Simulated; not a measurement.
# Simulated STM of Cu(100)-(2x1)-P, top site

Aim: Tersoff-Hamann images and vacuum spectra of Cu(100)-(2x1)-P, top site.

Program: an electronic-structure code. Level of theory: plane-wave DFT, PBE-D3(BJ), built-in PAW, in the first sound run; inputs show where later runs differ. Results are calculated unless marked as measured.

Most raw output is cut from this account.

## 1. The structure

The cell holds 9 atoms: 8 Cu and 1 P. Cell: a = 5.105 Å, b = 2.553 Å, c = 24.852 Å, α = 90.0°, β = 90.0°, γ = 90.0°. Vacuum lies along c.

## 2. Relaxation

The structure is relaxed first, because levels and dipoles at a surface follow the positions of the outer atoms.

input.yaml reads:

```yaml
crystal:
  lattice:
    - [5.1053109602, 0.0, 0.0]
    - [0.0, 2.5526554801, 0.0]
    - [0.0, 0.0, 24.8523313275]
  atoms:
    - { symbol: Cu, position: [0.25, 0.5, 0.3420202269] }
    - { symbol: Cu, position: [0.75, 0.5, 0.3420202269] }
    - { symbol: Cu, position: [0.0, 0.0, 0.414649228] }
    - { symbol: Cu, position: [0.5, 0.0, 0.414649228] }
    - { symbol: Cu, position: [0.25, 0.5, 0.4872782292] }
    - { symbol: Cu, position: [0.75, 0.5, 0.4872782292] }
    - { symbol: Cu, position: [0.0, 0.0, 0.5599072303] }
    - { symbol: Cu, position: [0.5, 0.0, 0.5599072303] }
    - { symbol: P, position: [0.0, 0.0, 0.6579797731] }
kpoints:
  mp_grid: { grid: [6, 11, 1] }
hamiltonian:
  xc: pbe
  dispersion: d3bj
scf:
  occupations: { method: fermi_dirac, width: 0.1 }
  convergence: { dr2_threshold: 1.0e-08 }
efield:
  axis: 3
  dipole_correction: true
  ramp_position: 0.97
  ramp_width: 0.06
relax:
  f_tol: 0.015
  max_steps: 90
  constraints: [{ sites: [0, 1, 2, 3] }]
output:
  write_potential: true
  write_density: true
  volumetric_format: npy
```

The run is started by

```sh
$ dft run input.yaml --threads 4 --pin off --max-ram 6144MiB --backend cpu --events-out ev --progress --plain --runs-dir out
```

Elapsed: 96 s, on 4 threads of Intel Xeon Platinum 8259CL at 2.50GHz (Skylake/Cascade Lake), shared host; peak memory 1.3 GiB; 5.9 min of CPU time.

Relaxation path:

| step | energy less that of the first step (eV) | largest force component (eV/Å) |
| --- | --- | --- |
| 1 | 0.0000 | 1.3155 |
| 2 | -0.1887 | 0.8130 |
| 3 | -0.2515 | 0.3860 |
| 4 | -0.2570 | 0.2474 |
| 5 | -0.2603 | 0.0072 |

Forces are held to the 4 operations that the run works with; a distortion that breaks them can't arise in this run.

The atoms that moved most (Å):

| atom | dx | dy | dz | length |
| --- | --- | --- | --- | --- |
| P9 | 0.000 | 0.000 | -0.418 | 0.418 |
| Cu7 | 0.000 | 0.000 | -0.144 | 0.144 |
| Cu8 | 0.000 | 0.000 | 0.057 | 0.057 |
| Cu5 | 0.033 | 0.000 | -0.029 | 0.044 |
| Cu6 | -0.033 | 0.000 | -0.029 | 0.044 |

Numbers from this step:

```
energy at zero smearing        : -53757.8751 eV
work function, upper face      : 5.076 eV
work function, lower face      : 4.511 eV
dipole along the normal        : -0.04071 e·Å
step between the vacuum levels : 0.5653 eV
```

The relaxation took 5 steps and lowered the energy by 0.26 eV; the largest force on the free atoms ends at 0.0072 eV/Å.

The work function of the upper face is 5.08 eV.

## 3. Images and spectra

This step: plane-wave DFT, PBE-D3(BJ), built-in PAW; Tersoff-Hamann images.

In the Tersoff-Hamann model the current follows the density of the states between the Fermi level and the bias, at the tip's place. That density is a faint tail, so the mesh is dense, empty bands are added and converged tightly, and narrow windows give the spectrum.

input.yaml reads:

```yaml
crystal:
  lattice:
    - [5.1053109602, 0.0, 0.0]
    - [0.0, 2.5526554801, 0.0]
    - [0.0, 0.0, 24.8523313275]
  atoms:
    - { symbol: Cu, position: [0.25, 0.5, 0.3420202269] }
    - { symbol: Cu, position: [0.75, 0.5, 0.3420202269] }
    - { symbol: Cu, position: [0.0, 0.0, 0.414649228] }
    - { symbol: Cu, position: [0.5, 0.0, 0.414649228] }
    - { symbol: Cu, position: [0.2565132004, 0.5, 0.4861073795] }
    - { symbol: Cu, position: [0.7434867996, 0.5, 0.4861073795] }
    - { symbol: Cu, position: [0.0, 0.0, 0.5541114648] }
    - { symbol: Cu, position: [0.5, 0.0, 0.5622102158] }
    - { symbol: P, position: [0.0, 0.0, 0.6411683925] }
kpoints:
  mp_grid: { grid: [12, 24, 1] }
hamiltonian:
  xc: pbe
  dispersion: d3bj
scf:
  occupations: { method: fermi_dirac, width: 0.05 }
  convergence: { dr2_threshold: 1.0e-09 }
  n_extra_bands: 20
efield:
  axis: 3
  dipole_correction: true
  ramp_position: 0.97
  ramp_width: 0.06
output:
  band_densities:
    - { e_range: [-0.3, 0] }
    - { e_range: [-1.0, 0] }
    - { e_range: [-2.0, 0] }
    - { e_range: [0, 0.3] }
    - { e_range: [0, 1.0] }
    - { e_range: [0, 2.0] }
    - { e_range: [-2.0, -1.8] }
    - { e_range: [-1.8, -1.6] }
    - { e_range: [-1.6, -1.4] }
    - { e_range: [-1.4, -1.2] }
    - { e_range: [-1.2, -1.0] }
    - { e_range: [-1.0, -0.8] }
    - { e_range: [-0.8, -0.6] }
    - { e_range: [-0.6, -0.4] }
    - { e_range: [-0.4, -0.2] }
    - { e_range: [-0.2, 0.0] }
    - { e_range: [0.0, 0.2] }
    - { e_range: [0.2, 0.4] }
    - { e_range: [0.4, 0.6] }
    - { e_range: [0.6, 0.8] }
    - { e_range: [0.8, 1.0] }
    - { e_range: [1.0, 1.2] }
    - { e_range: [1.2, 1.4] }
    - { e_range: [1.4, 1.6] }
    - { e_range: [1.6, 1.8] }
    - { e_range: [1.8, 2.0] }
  band_residual_tolerance: 0.0001
  dos: { projected: true, e_range: [-5, 4] }
  write_potential: true
  write_density: true
  volumetric_format: npy
```

Run time: 1.9 min. Hardware: 4 threads; peak memory 3.1 GiB; 7.2 min of CPU time.

This step gave:

```
energy at zero smearing        : -53757.9092 eV
work function, upper face      : 5.124 eV
work function, lower face      : 4.513 eV
dipole along the normal        : -0.04398 e·Å
decay constant at -0.3 V       : 1.378 Å⁻¹
decay constant at -1 V         : 1.366 Å⁻¹
decay constant at -2 V         : 1.379 Å⁻¹
decay constant at +0.3 V       : 1.329 Å⁻¹
decay constant at +1 V         : 1.233 Å⁻¹
decay constant at +2 V         : 1.142 Å⁻¹
step between the vacuum levels : 0.6107 eV
```

Tip height over the top atom over a1 and a2. Constant current at the density 7.404e-06 e/Å^3, sample bias +0.3 V.

Values in Å, 12 rows by 16 columns, each cell a mean:
```
3.73 3.72 3.68 3.61 3.51 3.40 3.26 3.14 3.08 3.15 3.28 3.41 3.53 3.62 3.68 3.72
3.72 3.71 3.66 3.60 3.50 3.38 3.25 3.12 3.07 3.14 3.26 3.40 3.51 3.61 3.67 3.71
3.70 3.68 3.64 3.57 3.48 3.36 3.22 3.10 3.05 3.11 3.24 3.37 3.49 3.58 3.65 3.69
3.68 3.66 3.62 3.55 3.46 3.34 3.20 3.08 3.02 3.09 3.22 3.35 3.47 3.56 3.63 3.67
3.66 3.64 3.60 3.53 3.43 3.31 3.18 3.05 3.00 3.07 3.19 3.33 3.44 3.54 3.60 3.64
3.65 3.63 3.59 3.52 3.43 3.30 3.17 3.05 2.99 3.06 3.18 3.32 3.44 3.53 3.60 3.64
3.65 3.64 3.60 3.53 3.43 3.31 3.18 3.05 3.00 3.06 3.19 3.32 3.44 3.53 3.60 3.64
3.67 3.65 3.61 3.54 3.45 3.33 3.19 3.07 3.01 3.08 3.21 3.34 3.46 3.55 3.62 3.66
3.69 3.68 3.64 3.57 3.47 3.35 3.22 3.09 3.04 3.11 3.23 3.37 3.48 3.58 3.64 3.68
3.71 3.70 3.66 3.59 3.49 3.38 3.24 3.12 3.06 3.13 3.25 3.39 3.50 3.60 3.66 3.70
3.73 3.72 3.67 3.61 3.51 3.39 3.26 3.13 3.08 3.15 3.27 3.41 3.52 3.61 3.68 3.72
3.74 3.72 3.68 3.61 3.52 3.40 3.27 3.14 3.09 3.15 3.28 3.41 3.53 3.62 3.69 3.72
```
Columns: a1 from 0 to 0.944; rows upwards: a2 from 0 to 0.944.

Tip height over the top atom over a1 and a2. Constant current at the density 3.370e-05 e/Å^3, sample bias +1 V.

Ten even steps from '_' (3.09 Å) to '@' (3.72 Å):
```
@@@@@@%%##**++--::..::--++**##%%@@@@
@@@@@@%%##**==--......--==**##%%@@@@
@@@@@@%%##**==--......--==**##%%@@@@
@@@@%%%%##++==::..__..::==++##%%%%@@
%%%%%%##**++==::..__..::==++**##%%%%
%%%%%%##**++--::______::--++**##%%%%
%%%%####**==--::______::--==**####%%
%%####**++==--..______..--==++**####
%%####**++==--..______..--==++**####
%%####**++==--..______..--==++**####
%%%%####**==--::______::--==**####%%
%%%%%%##**++--::______::--++**##%%%%
%%%%%%##**++==::..__..::==++**##%%%%
@@@@%%%%##++==::..__..::==++##%%%%@@
@@@@@@%%##**==--......--==**##%%@@@@
@@@@@@%%##**==--......--==**##%%@@@@
@@@@@@%%##**++--::..::--++**##%%@@@@
@@@@@@%%##**++--::..::--++**##%%@@@@
```
Columns: a1 from 0 to 0.944; rows upwards: a2 from 0 to 0.944.

Tip height over the top atom over a1 and a2. Constant current at the density 5.391e-06 e/Å^3, sample bias -0.3 V.

Ten even steps from '0' (3.07 Å) to '9' (3.73 Å):
```
999876431113467899
999876431113467899
999876421012467899
998875421012457889
988765421012456788
888765320002356788
887765320002356778
887764310001346778
887764310001346778
887764310001346778
887765320002356778
888765320002356788
988765421012456788
998875421012457889
999876421012467899
999876431113467899
999876431113467899
999876431113467899
```
Columns: a1 from 0 to 0.944; rows upwards: a2 from 0 to 0.944.

Tip height over the top atom over a1 and a2. Constant current at the density 1.852e-05 e/Å^3, sample bias -1 V.

Ten even steps from '0' (3.10 Å) to '9' (3.70 Å):
```
999876421012467899
999876421012467899
999876421012467899
998875421012457889
998875420002457889
998765320002356789
888765320002356788
888765320002356788
888765310001356788
888765320002356788
888765320002356788
998765320002356789
998875420002457889
998875421012457889
999876421012467899
999876421012467899
999876421012467899
999876421012467899
```
Columns: a1 from 0 to 0.944; rows upwards: a2 from 0 to 0.944.

Density over a1 and a2. Constant height 3.5 Å over the top atom, sample bias +2 V.

Ten even steps from '_' (0.39 × 1e-4 e/Å³) to '@' (1.28 × 1e-4 e/Å³):
```
@@@@%%##++==::..______..::==++##%%@@
@@@@%%##++--::..______..::--++##%%@@
@@%%##**++--::..______..::--++**##%%
%%%%##**==--::..______..::--==**##%%
####**++==--....______....--==++**##
####**++==::..__________..::==++**##
****++++--::..__________..::--++++**
****++==--::..__________..::--==++**
****++==--::..__________..::--==++**
****++==--::..__________..::--==++**
****++++--::..__________..::--++++**
####**++==::..__________..::==++**##
####**++==--....______....--==++**##
%%%%##**==--::..______..::--==**##%%
@@%%##**++--::..______..::--++**##%%
@@@@%%##++--::..______..::--++##%%@@
@@@@%%##++==::..______..::==++##%%@@
@@@@%%##++==::..______..::==++##%%@@
```
Columns: a1 from 0 to 0.944; rows upwards: a2 from 0 to 0.944.

The local density of states 4 A over the top atom by energy, zero at the Fermi level; values in e/(Å³ eV):

| energy (eV) | mean over the cell | over P (atom 9) | over Cu (atom 7) |
| --- | --- | --- | --- |
| -1.90 | 1.5e-6 | 2.5e-6 | 2.5e-6 |
| -1.70 | 1.6e-6 | 2.8e-6 | 2.8e-6 |
| -1.50 | 3.0e-6 | 4.6e-6 | 4.6e-6 |
| -1.30 | 5.2e-6 | 7.7e-6 | 7.7e-6 |
| -1.10 | 5.1e-6 | 7.8e-6 | 7.8e-6 |
| -0.90 | 3.6e-6 | 5.6e-6 | 5.6e-6 |
| -0.70 | 5.4e-6 | 8.8e-6 | 8.8e-6 |
| -0.50 | 5.9e-6 | 9.2e-6 | 9.2e-6 |
| -0.30 | 4.4e-6 | 7.2e-6 | 7.2e-6 |
| -0.10 | 4.3e-6 | 7.9e-6 | 7.9e-6 |
| 0.10 | 7.6e-6 | 1.4e-5 | 1.4e-5 |
| 0.30 | 6.7e-6 | 1.1e-5 | 1.1e-5 |
| 0.50 | 1.2e-5 | 2.0e-5 | 2.0e-5 |
| 0.70 | 7.9e-6 | 1.2e-5 | 1.2e-5 |
| 0.90 | 1.5e-5 | 2.3e-5 | 2.3e-5 |
| 1.10 | 1.3e-5 | 2.0e-5 | 2.0e-5 |
| 1.30 | 1.2e-5 | 1.7e-5 | 1.7e-5 |
| 1.50 | 1.0e-5 | 1.5e-5 | 1.5e-5 |
| 1.70 | 2.0e-5 | 2.7e-5 | 2.7e-5 |
| 1.90 | 1.6e-5 | 2.3e-5 | 2.3e-5 |

States from 0 to 1 eV. The planar mean of the window's density by height over the top atom:

| height over the top atom (Å) | planar mean of the window's density (e/Å³) |
| --- | --- |
| 1.50 | 0.00549 |
| 1.75 | 0.00289 |
| 2.00 | 0.00151 |
| 2.25 | 7.9e-4 |
| 2.50 | 4.2e-4 |
| 2.75 | 2.2e-4 |
| 3.00 | 1.2e-4 |
| 3.25 | 6.3e-5 |
| 3.50 | 3.4e-5 |
| 3.75 | 1.8e-5 |
| 4.00 | 9.8e-6 |
| 4.25 | 5.3e-6 |
| 4.50 | 2.9e-6 |
| 4.75 | 1.6e-6 |
| 5.00 | 8.5e-7 |
| 5.25 | 4.7e-7 |
| 5.50 | 2.6e-7 |
| 5.75 | 1.4e-7 |
| 6.00 | 7.9e-8 |
| 6.25 | 4.3e-8 |
| 6.50 | 2.4e-8 |
| 6.75 | 1.3e-8 |
| 7.00 | 7.0e-9 |

Projected DOS per atom over height of the atomic layer and energy from the Fermi level. Layers: Cu2 Cu2 Cu2 Cu2 P from below.

Ten even steps from '0' (0.07 states/eV) to '9' (5.35 states/eV), each cell a mean:
```
00000
00000
00000
00000
00000
00000
00000
00001
00001
00001
00001
00001
10001
95431
96680
85570
55651
45651
25341
14441
13420
01210
```
Columns: height of the atomic layer (Å) from 8.5 to 15.9 (not evenly spaced); rows upwards: energy from the Fermi level (eV) from -4.97 to 3.92.

Band density in the ca plane at fractional y = 0.000, with atoms of Cu and P within 0.2 Å of it.

Values in units of 1e-2 Å⁻³, 8 rows by 16 columns, each cell a mean:
```
0.1 0.4 0.4 3.4 0.6 0.5 2.8 3.8 2.5 3.4 1.2 0.1 0.0 0.0 0.0 0.0
0.2 0.5 0.4 0.4 0.4 0.5 0.4 0.5 1.4 2.2 0.5 0.0 0.0 0.0 0.0 0.0
0.2 0.5 0.4 0.5 0.5 0.4 0.5 0.6 0.4 0.4 0.1 0.0 0.0 0.0 0.0 0.0
0.2 0.4 0.4 6.5 0.9 0.4 1.5 6.6 0.2 0.1 0.0 0.0 0.0 0.0 0.0 0.0
0.2 0.4 0.4 3.4 0.7 0.4 1.0 3.6 0.2 0.1 0.0 0.0 0.0 0.0 0.0 0.0
0.2 0.5 0.4 0.4 0.4 0.4 0.4 0.4 0.6 0.7 0.2 0.0 0.0 0.0 0.0 0.0
0.2 0.5 0.4 0.6 0.4 0.5 0.5 0.6 1.9 3.1 0.7 0.0 0.0 0.0 0.0 0.0
0.1 0.3 0.4 6.3 0.7 0.5 5.3 7.4 2.4 2.8 1.4 0.1 0.0 0.0 0.0 0.0
```
Columns run along c (16.0 Å, from fractional 0.28 to 0.92 of the cell), rows up along a (5.1 Å). Atoms in or near the plane, at fractional coordinates: Cu at (0.41, 0.00), Cu at (0.41, 0.50), Cu at (0.55, 0.00), Cu at (0.56, 0.50), P at (0.64, 0.00).

Band density in the ca plane at fractional y = 0.000, with atoms of Cu and P within 0.2 Å of it.

Values in units of 1e-1 Å⁻³, 8 rows by 16 columns, each cell a mean:
```
0.1 0.1 0.1 1.4 0.2 0.1 1.0 1.4 0.6 0.9 0.3 0.0 0.0 0.0 0.0 0.0
0.1 0.2 0.1 0.1 0.1 0.1 0.1 0.1 0.4 0.6 0.1 0.0 0.0 0.0 0.0 0.0
0.1 0.2 0.1 0.2 0.1 0.1 0.2 0.2 0.1 0.1 0.0 0.0 0.0 0.0 0.0 0.0
0.1 0.1 0.1 2.7 0.3 0.1 0.6 2.9 0.1 0.0 0.0 0.0 0.0 0.0 0.0 0.0
0.1 0.1 0.1 1.4 0.3 0.1 0.4 1.6 0.1 0.0 0.0 0.0 0.0 0.0 0.0 0.0
0.1 0.2 0.1 0.1 0.1 0.1 0.1 0.1 0.2 0.2 0.1 0.0 0.0 0.0 0.0 0.0
0.1 0.1 0.1 0.2 0.1 0.1 0.2 0.2 0.5 0.9 0.2 0.0 0.0 0.0 0.0 0.0
0.1 0.1 0.1 2.6 0.3 0.1 1.8 2.6 0.6 0.7 0.3 0.0 0.0 0.0 0.0 0.0
```
Columns run along c (16.0 Å, from fractional 0.28 to 0.92 of the cell), rows up along a (5.1 Å). Atoms in or near the plane, at fractional coordinates: Cu at (0.41, 0.00), Cu at (0.41, 0.50), Cu at (0.55, 0.00), Cu at (0.56, 0.50), P at (0.64, 0.00).

Band density in the ca plane at fractional y = 0.000, with atoms of Cu and P within 0.2 Å of it.

Ten steps, logarithmic in the rise over the least value, from '0' (0.00 × 1e0 Å⁻³) to '9' (8.61 × 1e0 Å⁻³), each cell a mean:
```
00000001487410000257511211221000000000000000
00000000243200000123211122210000000000000000
00000000011000000000000112110000000000000000
00000000000000000000000011000000000000000000
00000000122100000012210000000000000000000000
00000001366310000146641000000000000000000000
00000001599510000259962000000000000000000000
00000001487410000158852000000000000000000000
00000000243200000024421000000000000000000000
00000000011000000001100000000000000000000000
00000000000000000000000111100000000000000000
00000000122100000011101122210000000000000000
00000001366310000145311222221000000000000000
00000001599510000268611210121000000000000000
```
Columns run along c (16.0 Å, from fractional 0.28 to 0.92 of the cell), rows up along a (5.1 Å). Atoms in or near the plane, at fractional coordinates: Cu at (0.41, 0.00), Cu at (0.41, 0.50), Cu at (0.55, 0.00), Cu at (0.56, 0.50), P at (0.64, 0.00).

By hand: a state at energy E under a flat barrier decays with κ = 0.512 √(barrier in eV) Å⁻¹. For the window at +0.3 V the mean barrier is 5.12 − (+0.15) = 4.97 eV, so κ = 1.14 Å⁻¹ for states at the zone centre; the fit gives 1.33 Å⁻¹. It is larger, as for states with momentum along the surface, which decay faster.

Over the biases and setpoints the corrugation runs from 0.56 to 0.75 Å.

## 4. Another functional: hamiltonian.xc = "lda"

This step: plane-wave DFT, LDA, built-in PAW; Tersoff-Hamann images, but for the change named below.

The geometry is kept and the functional is LDA; other changes against the main runs: but for the change named below files and no dispersion term, which doesn't act on the electrons.

input.yaml, the sections that differ from step 3:

```yaml
hamiltonian:
  xc: lda
output:
  band_densities: [{ e_range: [-1.0, 0] }, { e_range: [0, 1.0] }]
  write_potential: true
  write_density: true
  volumetric_format: npy
# crystal, kpoints, scf, efield: as in step 3
```

The job ended after 1.8 min (4 threads; peak memory 3 GiB).

Numbers from this step:

```
energy at zero smearing        : -53167.7692 eV
work function, upper face      : 5.309 eV
work function, lower face      : 4.874 eV
dipole along the normal        : -0.03136 e·Å
decay constant at -1 V         : 1.390 Å⁻¹
decay constant at +1 V         : 1.260 Å⁻¹
step between the vacuum levels : 0.4355 eV
```

Tip height over the top atom over a1 and a2. Constant current at the density 1.775e-05 e/Å^3, sample bias -1 V.

Ten even steps from '0' (3.12 Å) to '9' (3.70 Å):
```
999876421012467899
999876421012467899
999875421012457899
998875421012457889
998865420002456889
998765320002356789
888765320002356788
888765310001356788
888765310001356788
888765310001356788
888765320002356788
998765320002356789
998865420002456889
998875421012457889
999875421012457899
999876421012467899
999876421012467899
999876421012467899
```
Columns: a1 from 0 to 0.944; rows upwards: a2 from 0 to 0.944.

Tip height over the top atom over a1 and a2. Constant current at the density 3.206e-05 e/Å^3, sample bias +1 V.

Ten even steps from '_' (3.11 Å) to '@' (3.72 Å):
```
@@@@@@%%##**==--::..::--==**##%%@@@@
@@@@@@%%##**==--......--==**##%%@@@@
@@@@@@%%##**==--......--==**##%%@@@@
@@@@%%%%##++==::..__..::==++##%%%%@@
%%%%%%##**++==::..__..::==++**##%%%%
%%%%%%##**++--::______::--++**##%%%%
%%%%####**==--..______..--==**####%%
%%####**++==--..______..--==++**####
%%####**++==--..______..--==++**####
%%####**++==--..______..--==++**####
%%%%####**==--..______..--==**####%%
%%%%%%##**++--::______::--++**##%%%%
%%%%%%##**++==::..__..::==++**##%%%%
@@@@%%%%##++==::..__..::==++##%%%%@@
@@@@@@%%##**==--......--==**##%%@@@@
@@@@@@%%##**==--......--==**##%%@@@@
@@@@@@%%##**==--::..::--==**##%%@@@@
@@@@@@%%##**==--::..::--==**##%%@@@@
```
Columns: a1 from 0 to 0.944; rows upwards: a2 from 0 to 0.944.

The work function comes to 5.31 eV, +0.19 eV from the first level.

(Continued in part 2 of 2.)

[Logs are printed without paths, hosts, clocks, repeated set-up lines and the standing remarks that a program may print on its own settings, such as how far it seeks lower states.]

[Hosts, paths, dates, database ids (printed as entryN), source tags and the programs' standing remarks are cut or masked in the printed files.]
